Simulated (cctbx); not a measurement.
## Accept or mend?

Cell a = 7.9870 Å, b = 7.9870 Å, c = 7.9870 Å, α = 90.00°, β = 90.00°, γ = 90.00°; space group Im-3 (no. 204). The compound is V4In3BiO12.

Simulated single-crystal data (cctbx): Mo Kα, λ = 0.71073 Å, to d = 0.6 Å, 70 % of the full sphere, strongest reflection 20000 counts, noise from counting, a 4 % proportional error and a noise floor of 8 counts (s.d.); no absorption.

An anisotropic refinement with weights 1/σ² prints:

```text
Rint 0.040, 243 unique reflections to 0.60 A
cycle     R1     wR2    GooF  max shift (A)
   1  0.0283  0.0614   2.842   0.00366
   2  0.0144  0.0313   1.452   0.00000
final R1 0.0144 wR2 0.0313 GooF 1.452  parameters 12  data/parameter 20.2
atom        x        y        z      Ueq    occ   su(xyz)  su(Uiso or U11)
Bi1    0.00000  0.00000  0.00000   0.0042  1.000  0.00000  0.0001
In1    0.00000  0.00000  0.50000   0.0032  1.000  0.00000  0.0001
V1     0.25000  0.25000  0.25000   0.0035  1.000  0.00000  0.0001
O1     0.29632  0.19248  0.00000   0.0086  1.000  0.00021  0.0006
difference map: max 2.51 min -0.71 rms 0.27
Q1    0.2500  0.2500  0.2500    8    2.54  0.00 A from V1
Q2    0.0000  0.0000  0.0000    2    1.98  0.00 A from Bi1
Q3    0.0000  0.5000  0.5000    6    1.95  0.00 A from In1
Q4    0.0000  0.2157  0.1954   24    0.87  0.64 A from O1
Q5    0.0000  0.2030  0.3002   24    0.84  1.14 A from O1
Q6    0.0000  0.0000  0.3686   12    0.79  1.05 A from In1
```

Q: Accept it or mend it, and why?

Mend it. The fault: anomalous dispersion left out. Against the right model at the same level, R1 goes from 0.0089 to 0.0144 and GooF from 0.97 to 1.45, U of V1 shrinks from 0.0059 to 0.0035 Å² and the top difference peak, 2.5 e/Å³, lies on V1. No atom is wrong: without f′ and f″ the atoms near an edge get the wrong scattering power, which U and the scale absorb. The signs are weak, and the output alone doesn't single this fault out.

The compound is V4In3BiO12. The right model at the same level gives:

```text
Rint 0.040, 243 unique reflections to 0.60 A
cycle     R1     wR2    GooF  max shift (A)
   1  0.0108  0.0278   1.288   0.00037
   2  0.0089  0.0210   0.972   0.00000
final R1 0.0089 wR2 0.0210 GooF 0.972  parameters 12  data/parameter 20.2
atom        x        y        z      Ueq    occ   su(xyz)  su(Uiso or U11)
Bi1    0.00000  0.00000  0.00000   0.0040  1.000  0.00000  0.0000
In1    0.00000  0.00000  0.50000   0.0030  1.000  0.00000  0.0001
V1     0.25000  0.25000  0.25000   0.0059  1.000  0.00000  0.0001
O1     0.29592  0.19218  0.00000   0.0073  1.000  0.00015  0.0004
difference map: max 0.47 min -0.50 rms 0.13
Q1    0.0902  0.0902  0.0902   16    0.47  1.25 A from Bi1
Q2    0.0000  0.1372  0.1297   24    0.36  1.36 A from O1
Q3    0.0000  0.1634  0.2750   24    0.36  1.25 A from O1
Q4    0.1434  0.2330  0.1619   48    0.36  1.11 A from V1
Q5    0.0580  0.3747  0.2778   48    0.34  1.04 A from O1
Q6    0.1235  0.2208  0.3514   48    0.32  1.32 A from V1
```

The model was made for the exercise: a known structure type with other elements put in, its volume estimated, not relaxed; displacement parameters are assumed.

Run times and hardware (cctbx, V4In3BiO12), all on 1 thread of Arm Neoverse V2, shared host:

| run | wall time |
| --- | --- |
| refinement | 0.37 s |
| refinement (altered settings) | 0.4 s |

[Middle refinement cycles are left out of these outputs.]

[Logs are printed without paths, hosts, clocks, repeated set-up lines and the standing remarks that a program may print on its own settings, such as how far it seeks lower states.]
